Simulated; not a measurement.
# C2H4 on Mg(0001), hcp start, 2x2 cell: work function, bands and core levels, part 3 of 4

Wanted: core-level shifts and unfolded surface bands for C2H4 on Mg(0001), hcp start, 2x2 cell.

DFT, PBE, plane-wave PAW, default files, scalar-relativistic.

So far, work function, upper face (eV): step 2 (the clean face) 3.76; step 3 (relaxation) 3.43.

### 4. Layer-resolved bands, DOS and potential (continued)

A(k,E), total over k along the path and E. Zero: Fermi level.

Ten even steps from '0' (0.0 eV⁻¹) to '9' (4.6 eV⁻¹), each cell a mean:
```
334235113223433233433113323653
134164100222223320031132223331
653851220012221001212222333235
426530012100001122022212112235
033311000122222210015330111330
335201100000000000011322224542
994110111000000001101224432148
931112111111100110111221111459
222110111210011111011232355563
131201200001100001111145536720
013120011100001111101127774000
002311011112222110012231000000
000321200100000001110210000000
000121010112222111113210000000
000013111000000001121100000000
000002311220001220222000000000
011111332013332003320000000000
000000132320001332211100000000
000000013113332132000000000000
000000001254445411000000000000
000000000000100000000000000000
000000000000000000000000000000
```
Columns: k along the path (Å⁻¹) from 0 to 3.11; rows upwards: E (eV) from -7.7 to 3.7.

A(k,E), top over k along the path and E. Zero: Fermi level.

Ten even steps from '0' (0.02 eV⁻¹) to '9' (1.13 eV⁻¹), each cell a mean:
```
445334246555554456654114422564
245254112543236751142242223432
653841331046662102312322333335
525431113200012232013213112245
032211000134333310014340111220
233202210000000000121222234542
974221112100001112211324432149
542212121111111121222221112665
433121222221112211011243466445
241312200012210001111246646632
014120021100001111112235553000
001412111112222210022232100000
000232300100000001211200000000
000021021122222212213110000000
000013122100000012131100000000
000001422320001331322000000000
255555453024553115321122223332
311011345742123664434433322223
000000001124443111000000000000
222222334576667644322222222222
000000000000110000000000000000
322111111222222222222222222233
```
Columns: k along the path (Å⁻¹) from 0 to 3.11; rows upwards: E (eV) from -7.7 to 3.7.

A(k,E), middle over k along the path and E. Zero: Fermi level.

Ten even steps from '0' (0.00 eV⁻¹) to '9' (2.15 eV⁻¹), each cell a mean:
```
113213000000000000222002212322
123133000000000000021011011221
532440100000000000111111112124
313320001000000000021101001223
012300000001000100004220111220
225100000000000000010211122322
473100000000000001000212321034
931000000000000000001210000239
111000000100000000000121223363
120100100000000000000132215610
022010000000000000001116774000
002101000000111000011121000000
000211100000000000100110000000
000110010011111111101100000000
000011011000000001011100000000
000003101110000110013000000000
000000310002221001220000000000
000000031100000111200000000000
000000013101111132000000000000
000000000243334300000000000000
000000000000100000000000000000
000000000000000000000000000000
```
Columns: k along the path (Å⁻¹) from 0 to 3.11; rows upwards: E (eV) from -7.7 to 3.7.

A(k,E), bottom over k along the path and E. Zero: Fermi level.

Ten even steps from '0' (0.00 eV⁻¹) to '9' (2.02 eV⁻¹), each cell a mean:
```
334234012111112121333113324753
133263000121211210031132233431
543850220001110001212223433234
427520012100000022023213112234
043311000122222210005330111330
334101100000000000011422124543
983110110000000001101223431149
931112111010100010111220101469
121010111110011111011132355552
021101100001100001110136546510
013010011100001121101126552000
002311011112232210011230000000
000221200100000001111200000000
000021010112222111113100000000
000013111000000001131100000000
000002311210001210222000000000
000000232012221003210000000000
000000022310001331100000000000
000000002113332122000000000000
000000000133223200000000000000
000000000000000000000000000000
000000000000000000000000000000
```
Columns: k along the path (Å⁻¹) from 0 to 3.11; rows upwards: E (eV) from -7.7 to 3.7.

Peaks of A(k,E) at the labelled points: for each region the eleven nearest the zero at most, each over 6 % of that point's highest, less those above the energy where the solved bands run out; weight and spread sum the levels within three half widths or 0.3 eV, so near peaks share levels. Peaks of the spectral function, the first 40 of 131 rows:

```
point  weight on  E (eV)  A (1/eV)  weight near the peak  rms spread of levels (eV)
    K      total   -1.42     0.778                 0.112                          0
    K      total   -0.64     3.335                 0.872                      0.113
    K      total   -0.28     11.56                 2.979                       0.07
    K      total     0.4     12.33                 2.385                      0.036
    K      total    0.84     3.496                 0.536                       0.03
    K      total     1.7     2.726                 1.114                      0.095
    K      total     1.9     5.078                 1.114                      0.095
    K      total    2.26     6.624                  1.63                      0.043
    K      total    2.34     6.789                  1.63                      0.043
    K      total    2.68      1.63                 0.281                       0.03
    K      total    3.24     2.802                 0.816                      0.101
    K        top   -2.22     0.359                 0.055                          0
    K        top   -1.42     0.694                 0.106                          0
    K        top   -0.64     2.046                 0.456                      0.105
    K        top    -0.4     1.165                 0.641                      0.168
    K        top    -0.3     1.028                 0.329                      0.086
    K        top    0.42     3.934                 0.741                      0.044
    K        top    0.84      0.65                 0.105                      0.058
    K        top     1.7     0.937                  0.35                      0.098
    K        top     1.9     1.488                  0.35                      0.098
    K        top    2.34     1.982                 0.368                      0.036
    K        top    2.68     0.537                 0.095                       0.03
    K     middle   -0.64     0.965                 0.292                      0.112
    K     middle    -0.3     5.944                 1.463                      0.066
    K     middle     0.4     2.312                 0.448                      0.032
    K     middle    0.84     1.363                  0.21                      0.014
    K     middle     1.7      0.87                  0.34                      0.096
    K     middle     1.9     1.532                  0.34                      0.096
    K     middle    2.28     2.457                 0.642                      0.042
    K     middle    2.34      2.81                 0.642                      0.042
    K     middle    2.68     0.553                 0.098                       0.03
    K     middle    3.24     0.746                 0.216                      0.101
    K     middle    3.44     0.778                 0.331                      0.171
    K     bottom   -0.26     4.724                 1.185                      0.064
    K     bottom    0.38     6.356                 1.195                      0.028
    K     bottom    0.84     1.483                  0.22                      0.013
    K     bottom     1.7     0.918                 0.423                      0.091
    K     bottom     1.9     2.055                 0.423                      0.091
    K     bottom    2.26     3.151                  0.62                      0.039
    K     bottom    2.68     0.538                 0.088                      0.029
```

The DOS has structure finer than the step of the table below, so its rows give means over 1 eV, whole bins alone (the curve runs from -16.8 to 4.03 eV). Peaks (eV: height): total -5.1: 8.40, -1.6: 7.88, 0.1: 8.58, 1.1: 10.2; Mg 3s -3.9: 5.16, -3.0: 5.60, -2.5: 5.03, -2.1: 5.40; Mg 3p* -0.1: 5.45; C 2p -11.0: 1.39, -7.7: 4.54, -6.5: 4.97, -5.2: 3.46; H 1s -14.8: 1.74, -11.0: 2.55, -7.7: 2.05, -5.2: 2.93.

* holds the states left over by the projection beside any projected weight of its own. Table of DOS by E, zero at the Fermi level; means over each step; values in states/eV/cell:

```
E (eV)   total   Mg 3s  Mg 3p*    C 2p     H 1s     C 2s
   -16       0       0       0       0        0        0
   -15    1.99  0.0549  1.3e-4   0.131    0.506     1.27
   -14  0.0129  3.6e-4       0  8.5e-4  0.00328  0.00825
   -13       0       0       0       0        0        0
   -12  3.0e-5       0       0  5.9e-6   1.1e-5   1.2e-5
   -11    2.00  0.0231  0.0326   0.399    0.731    0.814
   -10  6.3e-5       0       0  1.3e-5   2.3e-5   2.6e-5
    -9       0       0       0       0        0        0
    -8    1.77  0.0418  0.0286    1.17    0.527   4.6e-4
    -7    1.47   0.286  0.0186   0.914    0.246  0.00424
    -6    3.09    2.01  0.0292   0.862    0.188  0.00780
    -5    5.52    3.11  0.0757    1.41    0.921  0.00277
    -4    4.63    3.76   0.190   0.651   0.0255  0.00631
    -3    5.48    4.39   0.566   0.482   0.0272   0.0187
    -2    6.58    4.58    1.47   0.477   0.0311   0.0332
    -1    7.51    3.39    3.28   0.715   0.0533   0.0712
     0    7.89    2.34    4.96   0.421   0.0658    0.106
     1    7.96    2.20    5.47   0.146   0.0732   0.0742
     2    9.62    1.50    7.70   0.124    0.205   0.0958
     3    10.5    1.08    8.80   0.148    0.354    0.124
```

Sums over each group's atoms; a table of it gives point samples, which can step over narrow peaks. DOS of the group against E, zero at the Fermi level; values in states/eV:

```
E (eV)  adsorbate: C 2p  other layers: Mg 3s  layer 3: Mg 3s  layer 2: Mg 3s  layer 1: Mg 3s  adsorbate: H 1s  adsorbate: C 2s
   -16                0                    0               0               0               0                0                0
   -15            0.184                    0               0          5.1e-5          0.0771            0.710             1.79
   -14                0                    0               0               0               0                0                0
   -13                0                    0               0               0               0                0                0
   -12                0                    0               0               0               0                0                0
   -11            0.966                    0          1.7e-6          1.6e-4          0.0554             1.77             1.97
   -10                0                    0               0               0               0                0                0
    -9                0                    0               0               0               0                0                0
    -8            0.255                    0          4.0e-6          2.5e-4          0.0104            0.115           9.8e-5
    -7           0.0146              0.00172         0.00692         0.00927         0.00438          0.00352           4.4e-5
    -6            0.125                0.231           0.546           0.492           0.211           0.0191          0.00305
    -5             1.96                0.710            1.11           0.988           0.823             1.44          0.00299
    -4            0.463                 1.07            1.10            1.39           0.699           0.0238          0.00436
    -3            0.382                 1.44            1.28            1.41            1.01           0.0267           0.0148
    -2            0.526                 1.41           0.977           0.990            1.33           0.0367           0.0327
    -1            0.741                0.911           0.888           0.819           0.829           0.0579           0.0719
     0            0.373                0.589           0.614           0.646           0.706           0.0692            0.111
     1            0.149                0.891           0.686           0.631           0.802           0.0663           0.0671
     2            0.111                0.378           0.405           0.408           0.365            0.174           0.0879
     3            0.143                0.245           0.171           0.206           0.344            0.339            0.122
```

This run's widths, added to any smearing of the DOS itself: Gaussian 0.6 eV, Lorentzian 0.2 eV plus 0.05 an eV of depth. The intensity by binding energy, zero at the Fermi level; values in % of the maximum within 13 eV:

```
binding energy (eV)  21.2 eV  100 eV  250 eV  1486.7 eV  8047.8 eV
                 -1     1.81    2.88    3.24       3.26       3.07
                  0     17.8    33.0    39.4       35.7       32.2
                  1     40.7    65.6    76.1       81.6       78.4
                  2     31.7    52.3    73.1       99.1       99.4
                  3     30.7    46.1    63.5       92.9       95.5
                  4     40.7    51.6    58.2       80.6       82.9
                  5     96.4    89.0    66.3       67.5       67.8
                  6     58.8    59.6    42.6       41.3       41.2
                  7     62.3    59.3    29.3       12.9       11.6
                  8     54.1    49.1    22.2       5.36       3.84
                  9     9.13    12.1    8.90       3.66       2.35
                 10     10.6    23.3    22.3       8.64       4.17
                 11     39.5    99.4    99.4       36.9       16.0
                 12        -    24.3    24.4       9.30       4.21
                 13        -    14.6    15.5       6.09       2.81
                 14        -    43.4    47.9       18.7       8.18
                 15        -     105     116       45.2       19.5
                 16        -    22.4    24.7       9.67       4.26
```

Maxima picked by a test of local sharpness, so broad peaks and shoulders can be missing; peaks within 0.45 eV of a curve's cut are left out. Valence peaks, by row:

```
photon energy (eV)  binding energy (eV)  height (% of the maximum within 13 eV)  main shell  its share (%)
              21.2                  7.6                                   77.01        C 2p          71.96
              21.2                  6.5                                   85.38        C 2p          79.66
              21.2                  5.1                                     100        C 2p          62.48
              21.2                 1.15                                   41.23        C 2p          82.78
               100                 14.8                                   112.7        C 2s           91.9
               100                   11                                     100        C 2s          77.71
               100                  7.6                                   68.91        C 2p          84.48
               100                  6.5                                   83.86        C 2p          85.18
               100                  5.1                                   90.85        C 2p          72.22
               100                 3.45                                   51.02        C 2p          62.99
               100                 1.05                                   65.77        C 2p          54.13
               250                 14.8                                   125.2        C 2s          96.53
               250                   11                                     100        C 2s          90.69
               250                  7.6                                   30.28        C 2p          71.85
               250                  6.4                                   45.92        C 2p          56.73
               250                    5                                   66.42       Mg 3s          53.78
               250                  3.1                                   63.69       Mg 3s          75.06
               250                  1.5                                   77.14       Mg 3s          62.92
              1487                 14.8                                   48.63        C 2s          97.03
              1487                   11                                   37.07        C 2s          95.51
              1487                 2.95                                   93.15       Mg 3s          97.39
              1487                 1.85                                     100       Mg 3s          95.29
              8048                 14.8                                      21        C 2s          94.76
              8048                   11                                   16.05        C 2s          93.06
              8048                 2.95                                   95.66       Mg 3s          99.27
              8048                 1.85                                     100       Mg 3s          98.63
```

From the Fermi level. The planar mean, electrostatic potential by z:

```
z (Å)  planar mean, electrostatic potential (eV)
  0.0                                       3.53
  0.5                                       3.59
  1.0                                       3.65
  1.5                                       3.71
  2.0                                       3.72
  2.5                                       3.72
  3.0                                       3.72
  3.5                                       3.71
  4.0                                       3.70
  4.5                                       3.67
  5.0                                       3.57
  5.5                                       3.28
  6.0                                       2.44
  6.5                                      0.263
  7.0                                      -5.33
  7.5                                      -11.9
  8.0                                      -5.14
  8.5                                      0.145
  9.0                                      0.569
  9.5                                      -3.52
 10.0                                      -11.4
 10.5                                      -6.90
 11.0                                     -0.338
 11.5                                      0.800
 12.0                                      -2.31
 12.5                                      -10.6
 13.0                                      -8.57
 13.5                                      -1.00
 14.0                                      0.969
 14.5                                      -1.25
 15.0                                      -8.86
 15.5                                      -10.4
 16.0                                      -2.39
 16.5                                      0.244
 17.0                                      -2.09
 17.5                                      -2.15
 18.0                                       1.64
 18.5                                       3.09
 19.0                                       3.35
 19.5                                       3.41
 20.0                                       3.43
 20.5                                       3.43
 21.0                                       3.43
 21.5                                       3.43
 22.0                                       3.43
 22.5                                       3.43
 23.0                                       3.43
 23.5                                       3.43
 24.0                                       3.48
```

The intensity has structure finer than the step of the table below, so its rows give means over 1 eV, whole bins alone (the curve runs from -16.8 to 1.43 eV). Peaks (eV: height): C K -11.0: 20.2, -6.5: 99.7, -5.1: 92.8, -1.1: 52.4; C K, E along x -11.0: 53.0, -6.5: 149; C K, E along y -7.7: 213, -5.2: 187; C K, E along z -6.5: 117, -1.1: 141; Mg L2,3 -1.9: 100.0.

Shapes are the site's partial DOS without matrix elements, which overweights lines from ligand s bands. The intensity by emission energy less the core level's binding energy, zero at the Fermi level; means over each step; values in % of the unpolarised maximum:

```
emission energy less the core level's binding energy (eV)   C K  C K, E along x  C K, E along y  C K, E along z  Mg L2,3
                                                      -16  1.66            4.15           0.439           0.395    0.243
                                                      -15  5.12            13.9           0.563           0.871    0.705
                                                      -14  3.19            8.14           0.739           0.699    0.436
                                                      -13  1.99            4.28            1.02           0.679    0.240
                                                      -12  6.06            14.9            1.54            1.74    0.328
                                                      -11  17.6            45.6            2.61            4.54    0.607
                                                      -10  7.65            15.3            5.21            2.40    0.541
                                                       -9  9.71            5.47            21.1            2.56    0.800
                                                       -8  56.7            11.6             150            7.90     2.18
                                                       -7  84.4            84.0             102            67.4     11.1
                                                       -6  77.9             101            60.8            72.0     40.1
                                                       -5  84.1            56.6             149            46.6     66.7
                                                       -4  53.4            55.4            25.9            79.0     82.6
                                                       -3  38.0            30.1            6.63            77.2     94.1
                                                       -2  38.9            16.4            4.19            96.0     97.8
                                                       -1  49.8            12.6            2.99             134     76.9
                                                        0  22.5            5.33            1.63            58.9     29.8
```

Cost of the run (SCF, states at listed k-points and DOS, PBE, Mg8H2C, 22 atoms, k-mesh 6×6×1, cutoff 420 eV): 56 s of wall time on 8 threads of Intel Xeon at 2.60GHz (Ice Lake), shared host.

(Part 3 of 4 ends here.)

[Logs are printed without paths, hosts, clocks, repeated set-up lines and the standing remarks that a program may print on its own settings, such as how far it seeks lower states.]

[Hosts, paths, dates, database ids (printed as entryN), source tags and the programs' standing remarks are cut or masked in the printed files.]

[Maps of the electrostatic potential energy from the program leave out the sawtooth potential of an applied field or a dipole correction, so their vacuum need not be flat; work functions include it.]
